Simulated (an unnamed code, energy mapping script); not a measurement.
# CrBr2 in a distorted CdI2 structure: energy mapping under PBE+U (4.55 eV) (strain along z +3 %)

Wanted: the magnetic order of CrBr2 in a distorted CdI2 structure, its couplings and an estimate of its ordering temperature, by PBE+U (4.55 eV).

Method: PBE with U = 4.55 eV on Cr d, ortho-atomic projectors; plane waves, U on orthogonalised atomic orbitals unless named otherwise, collinear spin, no spin–orbit coupling, in the unnamed code.

## 1. Set-up

The structure is monoclinic, space group C2/m (No. 12). Conventional cell: a = 6.495 Å, b = 3.983 Å, c = 6.341 Å, α = 90.00°, β = 91.89°, γ = 90.00°. Cr has 6 Br at 2.58 to 2.79 Å nearest. Br has 3 Cr at 2.58 to 2.79 Å nearest. CdI2 prototype, lattice guessed from radii. Farther neighbours and most contacts between anions are not listed.

This cell was built for the study (CdI2 prototype, lattice guessed from radii), not taken from an experiment; the compound need not form in this structure.

The parent cell was relaxed beforehand in the unnamed code under PBE with U = 4.02 eV on Cr d, ortho-atomic projectors, D3(BJ) dispersion, from parallel moments.

This cell differs from the relaxed one by: strain along z +3 %. Atoms follow the cell and are not relaxed.

The U corrects the self-interaction that lets semilocal functionals spread d and f electrons too far. Its value here is typed, not computed.

## 2. Seed run in the crystal's own cell

A corrected shell can settle in several orbital fillings. One parallel run, with an occupation width a fifth wider than the orders use, therefore is to supply the occupation matrices. All orders start from them.

Contents of input.yaml:

```yaml
crystal:
  lattice:
    - [3.80759586, -0.100960435, 0.0550911671]
    - [-1.991282667, 3.448942757, 0.0]
    - [0.088252738, 0.050953628, 6.3399978516]
  atoms:
    - { symbol: Cr, position: [0.0, 0.0, 0.0], spin: 3.0 }
    - { symbol: Br, position: [0.351325342, 0.675662671, 0.245491848] }
    - { symbol: Br, position: [0.648674658, 0.324337329, 0.754508152] }
magnetization:
  spin_polarized: true
kpoints:
  mp_grid: { grid: [8, 8, 4] }
hamiltonian:
  xc: pbe
  hubbard:
    sites: [{ species: Cr, l: d, u_eff: 4.55 }]
    projectors: ortho-atomic
scf:
  occupations: { method: fermi_dirac, width: 0.036 }
output:
  eigenvalues: true
```

Started as:

```sh
> dft run input.yaml --threads 4 --pin off --max-ram 8192MiB --backend cpu --events-out ev --progress --plain --runs-dir out
```

Numbers of over 12 decimals in the logs are rounded to 6 here.

Output:

```text
Engine: dft, aarch64-unknown-linux-gnu
Pseudopotentials: kind: paw
Pseudopotential: Cr, paw, valence charge 14, recommended cutoff 420 eV (normal), Cr.paw
Pseudopotential: Br, paw, valence charge 7, recommended cutoff 420 eV (normal), Br.paw
Functional definition: PBE
  parameter kappa = 0.804
  parameter beta = 0.066725
  exchange = pbe_x(kappa = kappa, mu = beta*pi^2/3)
  correlation = pbe_c(beta = beta)
Crystal: 3 atoms, lattice volume = 81.961 Å³
Basis set: ecut = 420 eV, 1623 PW (Γ)
Bands: 20, of which v1, the nominal top of the filled ones, is band 14 counted from 1 (13 counted from 0)
Symmetry: 4 space group operations
Space group: C2/m (ITA 12), of the structure as read, at distance tolerance 4.3e-5 Å
Magnetic group: BNS 12.58 (UNI 65), of the structure as read, at distance tolerance 4.3e-5 Å
k-points: 78 of 256
Non-local potential: Cr, projectors of the file, l = 0: 3, l = 1: 2, l = 2: 3, l = 3: 1
Non-local potential: Br, projectors of the file, l = 0: 2, l = 1: 2, l = 2: 2
PAW form: soft (Blöchl's): semilocal exchange-correlation on the pseudo side does not see the compensation charge
PAW one-centre angular grid: Cr, 590 points (default); XC on 64 Gauss nodes
PAW one-centre angular grid: Br, 110 points (default); XC on 64 Gauss nodes
Initial density: superposition of atomic densities (chi_scale 0.1, normalization cell, long waves kept (reshape's long-wave potential 0.18 eV rms))
Starting moments: Σ|m| = 3 μB on 1 of 3 sites
Initial wavefunctions: pseudopotential atomic-orbital guess
Functional: x = pbe(κ = 0.804, μ = 0.219515), c = pbe(β = 0.066725)
SCF iter   1: F=—  HF=-8944.968194 eV  |F-HF|=—  |Δ(HF+E_count)|=         —  Δρ=8.41e-2 (↑8.41e-2 ↓2.05e-2)  dr2=1.18e1  dr2_m=1.40e0  M=4.000 μB ∫|m|=4.632 μB  β_m=1.00  ethr=3.10e-3  ⟨swp⟩=6.3  Hψ=15271  notcnv=0
preconditioner: auto → Kerker (q_TF=auto, 2.281 Å⁻¹)  [metal: Δε(μ)=0.005 eV  Ē_g=9.083 eV  σ=0.036 eV  W_gap=0.03  n_scr=22 (ndim 8)  ℏωp=18.3 eV  f_vac=0.029  D(μ)=1.97/eV (n_scr^D=10)]
spin=Collinear: Kerker preconditioning applied to the charge; magnetization (m = ρ↑ − ρ↓) channel mixes plain (no charge-response kernel on spin).
SCF iter   2: F=—  HF=-8943.884573 eV  |F-HF|=—  |Δ(HF+E_count)|=    1.08e0  Δρ=1.73e-2 (↑1.73e-2 ↓1.22e-2)  dr2=2.34e0  dr2_m=2.81e-2  M=4.000 μB ∫|m|=4.709 μB  β_m=1.00  ethr=3.10e-3  ⟨swp⟩=2.6  Hψ=7263  notcnv=0  defer=150
SCF iter   3: F=—  HF=-8944.071126 eV  |F-HF|=—  |Δ(HF+E_count)|=   1.87e-1  Δρ=1.39e-2 (↑1.39e-2 ↓6.27e-3)  dr2=7.68e-1  dr2_m=2.24e-2  M=4.000 μB ∫|m|=4.621 μB  β_m=0.30  ethr=3.10e-3  ⟨swp⟩=2.5  Hψ=4595  notcnv=0  defer=150
[...]
SCF iter  22: F=-8944.564015 eV  HF=-8944.564015 eV  |F-HF|=4.07e-9  |Δ(HF+E_count)|=   8.30e-8  Δρ=3.99e-6 (↑3.99e-6 ↓1.18e-6)  dr2=2.02e-8  dr2_m=2.17e-9  M=4.000 μB ∫|m|=4.263 μB  β_m=0.98  ethr=3.57e-10  ⟨swp⟩=4.6  Hψ=10133  notcnv=0
SCF iter  23: F=-8944.564015 eV  HF=-8944.564015 eV  |F-HF|=7.82e-10  |Δ(HF+E_count)|=   6.66e-9  Δρ=6.85e-7 (↑6.85e-7 ↓3.81e-7)  dr2=1.08e-9  dr2_m=5.36e-11  M=4.000 μB ∫|m|=4.263 μB  ethr=7.21e-11  ⟨swp⟩=1.1  Hψ=8436  notcnv=0
SCF 1 converged in 23 iterations: F = -8944.564015 eV  dr2 = 1.08e-9
[...]
Symmetry: 2 space group operations
k-points: 132 of 256
[...]
Starting moments: Σ|m| = 3 μB on 1 of 3 sites; this step starts from the density that it was given
[...]
spin=Collinear: Resta preconditioning applied to the charge; magnetization (m = ρ↑ − ρ↓) channel mixes plain (no charge-response kernel on spin).
[...]
an SCF along what the orbitals of the run's state read of its open shells (or to have them read: on a GPU, or by another smearing), with 2 of the crystal's symmetry operations given up (132 k-points in place of 78), reached no lower state that the run goes on to. This is no proof of a minimum
SCF converged after 23 iterations
an eigenvalue changed by more than its tolerance at an iteration that met the thresholds in force, so the SCF went on 1 time: the last check found none over its tolerance
Magnetization: 4.0000 μB (16.0000 up, 12.0000 down)
Absolute magnetization: 4.2624 μB (∫|ρ↑−ρ↓|, with the PAW one-centre terms)
Spin contamination: 0.0566 ħ² per cell (⟨S²⟩ above its minimum at these occupations)
Per-site moments (μB) at R_I (Å): [(3.635607, 1.063253), (-0.051812, 1.063253), (-0.051812, 1.063253)]
Free energy (F): -8944.564015 eV
Harris-Foulkes:  -8944.564015 eV  (|F-HF|=7.82e-10)
Internal energy: -8944.564015 eV  (E = F + TS)
E sigma→0 (E₀):  -8944.564015 eV
Fermi energy:    5.200911 eV
--- Per-component energies (eV) ---
  E_band       = -364.343649
  E_kinetic    = 605.840641
  E_local      = -2962.091970  (includes V_loc(G=0)·N_el)
  E_nonlocal   = 226.466712
  E_hartree    = 1211.710295
  E_xc         = -665.273162
  E_vxc        = -380.638363  (∫ρ·V_xc dr)
  E_hubbard    = 1.137452  (on-site DFT+U / exact-exchange correction)
  E_vhub       = -8.141715  (the Hubbard potential's part of the band-sum identity)
  E_paw        = -5693.369581  (= ΣΔE_a)
  E_vpaw       = -269.198711  (= ΣTr[D̂ρ^β])
  E_aug_tail   = 0.000364  (compensation charges beyond the density's cutoff)
  E_ewald      = -1668.984767
  E_smearing   = -0.000000  (= −TS)
  E_closure    = -0.000000  (closes the sum)
  Σ components = -8944.564015   (vs F -8944.564015, Δ=0.00e0)
--- Band table (eV; the first three rows and the last of 156) ---
  k-point 0 ↑: bands = [... 10 lower, 1.9589, 2.5668, 3.2860, 3.4214, 3.5024, 4.5134, 6.1768, 7.8814, ... 2 higher]
  k-point 1 ↑: bands = [... 10 lower, 1.9781, 2.5300, 2.9207, 3.3277, 3.3655, 4.5761, 6.2386, 8.5098, ... 2 higher]
  k-point 2 ↑: bands = [... 10 lower, 2.1197, 2.1479, 2.6612, 3.2686, 3.3145, 4.6342, 6.2924, 9.2902, ... 2 higher]
  k-point 77 ↓: bands = [... 10 lower, 2.4580, 2.5057, 8.8402, 9.1072, 9.6947, 9.8032, 10.1404, 10.2099, ... 2 higher]
Occupation matrices written to <dir>
```

Wall time 34 s (4 threads of Arm Neoverse V1, shared host); peak memory 1.1 GiB.

Numbers from this step:

| Item | Value |
| --- | --- |
| final state | ferromagnetic |
| electrons in the corrected shells | 4.579 e |
| largest moment | 3.636 μB |

## 3. Run 1 (parallel; cell A, 6 atoms)

The parallel order is the zero of energy for this cell and mesh.

Contents of input.yaml:

```yaml
crystal:
  lattice:
    - [1.991282667, -3.448942757, 0.0]
    - [0.088252738, 0.050953628, 6.3399978516]
    - [-5.623909053, -3.247021887, -0.1101823342]
  atoms:
    - { symbol: Cr, position: [0.5, 0.0, 0.5], spin: 3.0 }
    - { symbol: Cr, position: [0.0, 0.0, 0.0], spin: 3.0 }
    - { symbol: Br, position: [0.0, 0.245491848, 0.324337329] }
    - { symbol: Br, position: [0.5, 0.245491848, 0.824337329] }
    - { symbol: Br, position: [0.5, 0.754508152, 0.175662671] }
    - { symbol: Br, position: [0.0, 0.754508152, 0.675662671] }
magnetization:
  spin_polarized: true
kpoints:
  mp_grid: { grid: [7, 4, 4] }
hamiltonian:
  xc: pbe
  hubbard:
    sites:
      - { species: Cr, l: d, u_eff: 4.55 }
      - { site: 0, l: d, u_eff: 4.55, starting_ns: [{ spin: up, occupation_matrix: cr1_major }, { spin: down, occupation_matrix: cr1_minor }] }
      - { site: 1, l: d, u_eff: 4.55, starting_ns: [{ spin: up, occupation_matrix: cr1_major }, { spin: down, occupation_matrix: cr1_minor }] }
    projectors: ortho-atomic
    occupation_matrices:
      cr1_major:
        matrix:
          - [0.994, -0.012, -0.007, -0.005, -0.008]
          - [-0.012, 0.642, -0.203, -0.137, -0.238]
          - [-0.007, -0.203, 0.876, -0.08, -0.137]
          - [-0.005, -0.137, -0.08, 0.942, -0.093]
          - [-0.008, -0.238, -0.137, -0.093, 0.835]
      cr1_minor:
        matrix:
          - [0.025, 0.005, 0.003, -0.001, -0.002]
          - [0.005, 0.089, 0.018, 0.013, 0.047]
          - [0.003, 0.018, 0.069, 0.031, 0.013]
          - [-0.001, 0.013, 0.031, 0.05, 0.006]
          - [-0.002, 0.047, 0.013, 0.006, 0.057]
scf:
  occupations: { method: fermi_dirac, width: 0.03 }
output:
  eigenvalues: true
```

Output:

```text
Warning: crystal.symmetry: narrowed to the stabiliser of the occupation matrices — unitary ops 8 → 4; lowered by the specified shells (site 0, l: d), (site 1, l: d); largest admitted image defect 4.4e-16, smallest excluded 7.4e-4 — at a rounding scale rather than a splitting's, so precision (not physics) most likely lowered the group: (i) a fixed point transcribed at too few decimals — re-emit the block at full precision (to 7 decimals or more, rounded to nearest) from a symmetrised source (a converged report's `n_mat` / `n_mat_spinor`) (of a frozen-density pass: in the run whose state it reads); [rest of the remark cut]
[...]
Crystal: 6 atoms, lattice volume = 163.922 Å³
Basis set: ecut = 420 eV, 3223 PW (Γ)
Bands: 38, of which v1, the nominal top of the filled ones, is band 28 counted from 1 (27 counted from 0)
Symmetry: 4 space group operations
k-points: 58 of 112
[...]
Starting moments: Σ|m| = 6 μB on 2 of 6 sites
[...]
SCF iter   1: F=—  HF=-17890.029888 eV  |F-HF|=—  |Δ(HF+E_count)|=         —  Δρ=6.62e-2 (↑6.62e-2 ↓2.07e-2)  dr2=1.31e1  dr2_m=2.07e0  M=8.000 μB ∫|m|=8.681 μB  β_m=1.00  ethr=3.10e-3  ⟨swp⟩=9.1  Hψ=20247  notcnv=0
[...]
SCF iter   7: F=—  HF=-17889.105443 eV  |F-HF|=—  |Δ(HF+E_count)|=   2.37e-2  Δρ=6.52e-4 (↑6.52e-4 ↓2.02e-4)  dr2=1.22e-3  dr2_m=1.01e-4  M=8.000 μB ∫|m|=8.550 μB  β_m=0.30  ethr=4.18e-6  ⟨swp⟩=2.1  Hψ=7959  notcnv=0  defer=275
[...]
spin-set hold released at iteration 7 (site moments contracting): the magnetisation degrees of freedom join the quasi-Newton model from the next iteration; the mixer history was flushed
SCF iter   8: F=—  HF=-17889.116489 eV  |F-HF|=—  |Δ(HF+E_count)|=   1.10e-2  Δρ=2.28e-4 (↑2.28e-4 ↓1.08e-4)  dr2=1.92e-4  dr2_m=1.67e-5  M=8.000 μB ∫|m|=8.550 μB  β_m=0.65  ethr=2.18e-6  ⟨swp⟩=2.0  Hψ=7673  notcnv=0  defer=275
[...]
SCF iter  14: F=-17889.128063 eV  HF=-17889.128063 eV  |F-HF|=1.37e-9  |Δ(HF+E_count)|=   1.77e-8  Δρ=1.41e-6 (↑1.41e-6 ↓2.84e-7)  dr2=3.50e-9  dr2_m=8.76e-10  M=8.000 μB ∫|m|=8.527 μB  ethr=7.98e-12  ⟨swp⟩=1.4  Hψ=12759  notcnv=0
SCF 1 converged in 14 iterations: F = -17889.128063 eV  dr2 = 3.50e-9
[...]
SCF converged after 14 iterations
[...]
Magnetization: 8.0000 μB (32.0000 up, 24.0000 down)
Absolute magnetization: 8.5250 μB (∫|ρ↑−ρ↓|, with the PAW one-centre terms)
[...]
Per-site moments (μB) at R_I (Å): [(3.635598, 1.063253), (3.635598, 1.063253), (-0.051802, 1.063253), (-0.051802, 1.063253), (-0.051802, 1.063253), (-0.051802, 1.063253)]
Free energy (F): -17889.128063 eV
[...]
Internal energy: -17889.128063 eV  (E = F + TS)
E sigma→0 (E₀):  -17889.128063 eV
Fermi energy:    5.202131 eV
[...]
--- Specified on-site occupations, and those of the state reported ---
  electrons in the specified blocks: 9.1580 specified, 9.1574 found
  site 0 (l=d) ↓: largest change of an orbital's occupation 0.0011; electrons 0.2900 specified, 0.2907 found; spectral distance 0.0009
[...]
site 1 (l=d) ↑: largest change of an orbital's occupation 0.0010; electrons 4.2890 specified, 4.2880 found; spectral distance 0.0008
[...]
--- Band table (eV; the first three rows and the last of 116) ---
  k-point 0 ↑: bands = [... 24 lower, 2.0829, 2.5669, 2.7274, 3.2860, 3.4214, 3.5025, 4.5134, 4.5186, ... 6 higher]
  k-point 1 ↑: bands = [... 24 lower, 2.4565, 2.5251, 2.8822, 2.8950, 3.3806, 3.4408, 4.4358, 4.4810, ... 6 higher]
  k-point 2 ↑: bands = [... 24 lower, 2.4692, 2.4692, 3.0756, 3.0756, 3.1817, 3.1817, 4.4084, 4.4084, ... 6 higher]
  k-point 57 ↓: bands = [... 24 lower, 8.6948, 8.7207, 8.8040, 8.9924, 9.5988, 9.7255, 10.0682, 10.1663, ... 6 higher]
Occupation matrices written to <dir>
```

It took 30 s on 4 threads; peak memory 0.9 GiB.

Spin moment in the sphere by atom:

```csv
atom,spin moment in the sphere (μB)
Cr1,3.64
Cr2,3.64
Br3,-0.05
Br4,-0.05
Br5,-0.05
Br6,-0.05
```

The run ends ferromagnetic.

## 4. Order 2: compensated +−, cell A of 6 atoms

This order reverses 4 of the 4 neighbours at 3.81 Å, 0 of the 2 neighbours at 3.98 Å and 0 of the 2 neighbours at 6.34 Å, counted for an average magnetic atom.

Edit input.yaml of step 3 so:

```diff
@@ -7,3 +7,3 @@
     - { symbol: Cr, position: [0.5, 0.0, 0.5], spin: 3.0 }
-    - { symbol: Cr, position: [0.0, 0.0, 0.0], spin: 3.0 }
+    - { symbol: Cr, position: [0.0, 0.0, 0.0], spin: -3.0 }
     - { symbol: Br, position: [0.0, 0.245491848, 0.324337329] }
@@ -22,3 +22,3 @@
       - { site: 0, l: d, u_eff: 4.55, starting_ns: [{ spin: up, occupation_matrix: cr1_major }, { spin: down, occupation_matrix: cr1_minor }] }
-      - { site: 1, l: d, u_eff: 4.55, starting_ns: [{ spin: up, occupation_matrix: cr1_major }, { spin: down, occupation_matrix: cr1_minor }] }
+      - { site: 1, l: d, u_eff: 4.55, starting_ns: [{ spin: up, occupation_matrix: cr1_minor }, { spin: down, occupation_matrix: cr1_major }] }
     projectors: ortho-atomic
```

Output:

```text
[...]
Crystal: 6 atoms, lattice volume = 163.922 Å³
Basis set: ecut = 420 eV, 3223 PW (Γ)
Bands: 38, of which v1, the nominal top of the filled ones, is band 28 counted from 1 (27 counted from 0)
Symmetry: 2 space group operations
k-points: 58 of 112
[...]
Starting moments: Σ|m| = 6 μB on 2 of 6 sites
[...]
the translation (0.5, 0, 0.5) carries every atom to within crystal.symmetry.tolerance of an atom of its element with the starting moment reversed, but both spin channels are solved: the dense FFT box has an odd point count along it
SCF iter   1: F=—  HF=-17890.064758 eV  |F-HF|=—  |Δ(HF+E_count)|=         —  Δρ=4.88e-2 (↑4.88e-2 ↓4.88e-2)  dr2=1.33e1  dr2_m=2.02e0  M=0.000 μB ∫|m|=8.640 μB  β_m=1.00  ethr=3.10e-3  ⟨swp⟩=6.9  Hψ=19139  notcnv=0  defer=20
[...]
SCF iter  14: F=-17889.142092 eV  HF=-17889.142092 eV  |F-HF|=5.15e-9  |Δ(HF+E_count)|=   3.58e-8  Δρ=1.53e-6 (↑1.49e-6 ↓1.53e-6)  dr2=6.43e-9  dr2_m=1.79e-9  M=0.000 μB ∫|m|=8.485 μB  ethr=1.00e-11  ⟨swp⟩=1.2  Hψ=12534  notcnv=0
SCF 1 converged in 14 iterations: F = -17889.142092 eV  dr2 = 6.43e-9
[...]
SCF converged after 14 iterations
[...]
Magnetization: 0.0000 μB (28.0000 up, 28.0000 down)
Absolute magnetization: 8.4768 μB (∫|ρ↑−ρ↓|, with the PAW one-centre terms)
[...]
Per-site moments (μB) at R_I (Å): [(3.624739, 1.063253), (-3.624735, 1.063253), (0.019775, 1.063253), (-0.019782, 1.063253), (-0.019782, 1.063253), (0.019775, 1.063253)]
Free energy (F): -17889.142092 eV
[...]
Internal energy: -17889.142092 eV  (E = F + TS)
E sigma→0 (E₀):  -17889.142092 eV
Fermi energy:    5.117640 eV
[...]
--- Specified on-site occupations, and those of the state reported ---
  electrons in the specified blocks: 9.1580 specified, 9.1650 found
[...]
--- Band table (eV; the first three rows and the last of 116) ---
  k-point 0 ↑: bands = [... 24 lower, 3.2640, 3.4107, 3.4901, 4.3094, 6.2174, 7.9517, 8.8156, 9.2039, ... 6 higher]
  k-point 1 ↑: bands = [... 24 lower, 3.0746, 3.2873, 3.4094, 4.3545, 6.1185, 8.3743, 8.9417, 9.3038, ... 6 higher]
  k-point 2 ↑: bands = [... 24 lower, 3.1026, 3.1223, 3.1846, 4.3961, 6.0533, 8.4342, 9.2921, 9.4240, ... 6 higher]
  k-point 57 ↓: bands = [... 24 lower, 2.5886, 2.8032, 2.9036, 4.1494, 6.1700, 8.7220, 9.1209, 9.2922, ... 6 higher]
Occupation matrices written to <dir>
```

The job ended after 32 s (4 threads; peak memory 0.92 GiB).

Spin moment in the sphere by atom:

```csv
atom,spin moment in the sphere (μB)
Cr1,3.62
Cr2,-3.62
Br3,0.02
Br4,-0.02
Br5,-0.02
Br6,0.02
```

The run ends antiferromagnetic, 7.01 meV a magnetic atom below the parallel order of its cell.

## 5. Order 3: parallel, cell B of 6 atoms

A new cell needs its own zero of energy.

This run holds the same structure in another cell (a 3.983 → 3.809 Å, c 6.495 → 6.799 Å, α 91.9 → 90.9°, β 90.0 → 93.0°, γ 90.0 → 91.6°).

Contents of input.yaml:

```yaml
crystal:
  lattice:
    - [3.80759586, -0.100960435, 0.0550911671]
    - [-0.088252738, -0.050953628, -6.3399978516]
    - [-0.174969474, 6.796925079, 0.0550911671]
  atoms:
    - { symbol: Cr, position: [0.0, 0.0, 0.0], spin: 3.0 }
    - { symbol: Cr, position: [0.5, 0.0, 0.5], spin: 3.0 }
    - { symbol: Br, position: [0.013494006, 0.754508152, 0.337831336] }
    - { symbol: Br, position: [0.513494006, 0.754508152, 0.837831336] }
    - { symbol: Br, position: [0.486505994, 0.245491848, 0.162168664] }
    - { symbol: Br, position: [0.986505994, 0.245491848, 0.662168664] }
magnetization:
  spin_polarized: true
kpoints:
  mp_grid: { grid: [7, 4, 4] }
hamiltonian:
  xc: pbe
  hubbard:
    sites:
      - { species: Cr, l: d, u_eff: 4.55 }
      - { site: 0, l: d, u_eff: 4.55, starting_ns: [{ spin: up, occupation_matrix: cr1_major }, { spin: down, occupation_matrix: cr1_minor }] }
      - { site: 1, l: d, u_eff: 4.55, starting_ns: [{ spin: up, occupation_matrix: cr1_major }, { spin: down, occupation_matrix: cr1_minor }] }
    projectors: ortho-atomic
    occupation_matrices:
      cr1_major:
        matrix:
          - [0.994, -0.012, -0.007, -0.005, -0.008]
          - [-0.012, 0.642, -0.203, -0.137, -0.238]
          - [-0.007, -0.203, 0.876, -0.08, -0.137]
          - [-0.005, -0.137, -0.08, 0.942, -0.093]
          - [-0.008, -0.238, -0.137, -0.093, 0.835]
      cr1_minor:
        matrix:
          - [0.025, 0.005, 0.003, -0.001, -0.002]
          - [0.005, 0.089, 0.018, 0.013, 0.047]
          - [0.003, 0.018, 0.069, 0.031, 0.013]
          - [-0.001, 0.013, 0.031, 0.05, 0.006]
          - [-0.002, 0.047, 0.013, 0.006, 0.057]
scf:
  occupations: { method: fermi_dirac, width: 0.03 }
output:
  eigenvalues: true
```

Output:

```text
[...]
Crystal: 6 atoms, lattice volume = 163.922 Å³
Basis set: ecut = 420 eV, 3215 PW (Γ)
Bands: 38, of which v1, the nominal top of the filled ones, is band 28 counted from 1 (27 counted from 0)
Symmetry: 4 space group operations
[...]
k-points: 58 of 112
[...]
Starting moments: Σ|m| = 6 μB on 2 of 6 sites
[...]
k-point 0 ↑: bands = [... 24 lower, 2.4606, 2.5308, 2.5669, 3.2860, 3.4214, 3.5024, 4.3614, 4.5134, ... 6 higher]
  k-point 1 ↑: bands = [... 24 lower, 2.3595, 2.5051, 2.8100, 3.0813, 3.2616, 3.4149, 4.3466, 4.3491, ... 6 higher]
  k-point 2 ↑: bands = [... 24 lower, 2.7897, 2.7897, 2.8326, 2.8326, 3.1319, 3.1319, 4.2949, 4.2949, ... 6 higher]
  k-point 57 ↓: bands = [... 24 lower, 8.7478, 8.8095, 8.8931, 9.2376, 9.6510, 9.7341, 9.7747, 9.9698, ... 6 higher]
Occupation matrices written to <dir>
[key lines of the parts left out:]
SCF converged after 14 iterations
Magnetization: 8.0000 μB (32.0000 up, 24.0000 down)
Free energy (F): -17889.128063 eV
Fermi energy:    5.212017 eV
```

Elapsed: 31 s, on 4 threads; peak memory 0.9 GiB.

The run ends ferromagnetic. For each magnetic atom its energy differs from the parallel run of the first cell by 0.00 meV, an error that one common reference would have brought in.

(Part 1 of 3 ends here.)

[Logs and program files are shortened in this print: banners, set-up blocks, solver, clock and traceback lines can be left out without a mark of their own.]

[Logs are printed without paths, hosts, clocks, repeated set-up lines and the standing remarks that a program may print on its own settings, such as how far it seeks lower states.]

[Hosts, paths, dates, database ids (printed as entryN), source tags and the programs' standing remarks are cut or masked in the printed files.]

[Where a cell is said to come from a database of computed structures, the database is the Materials Project.]
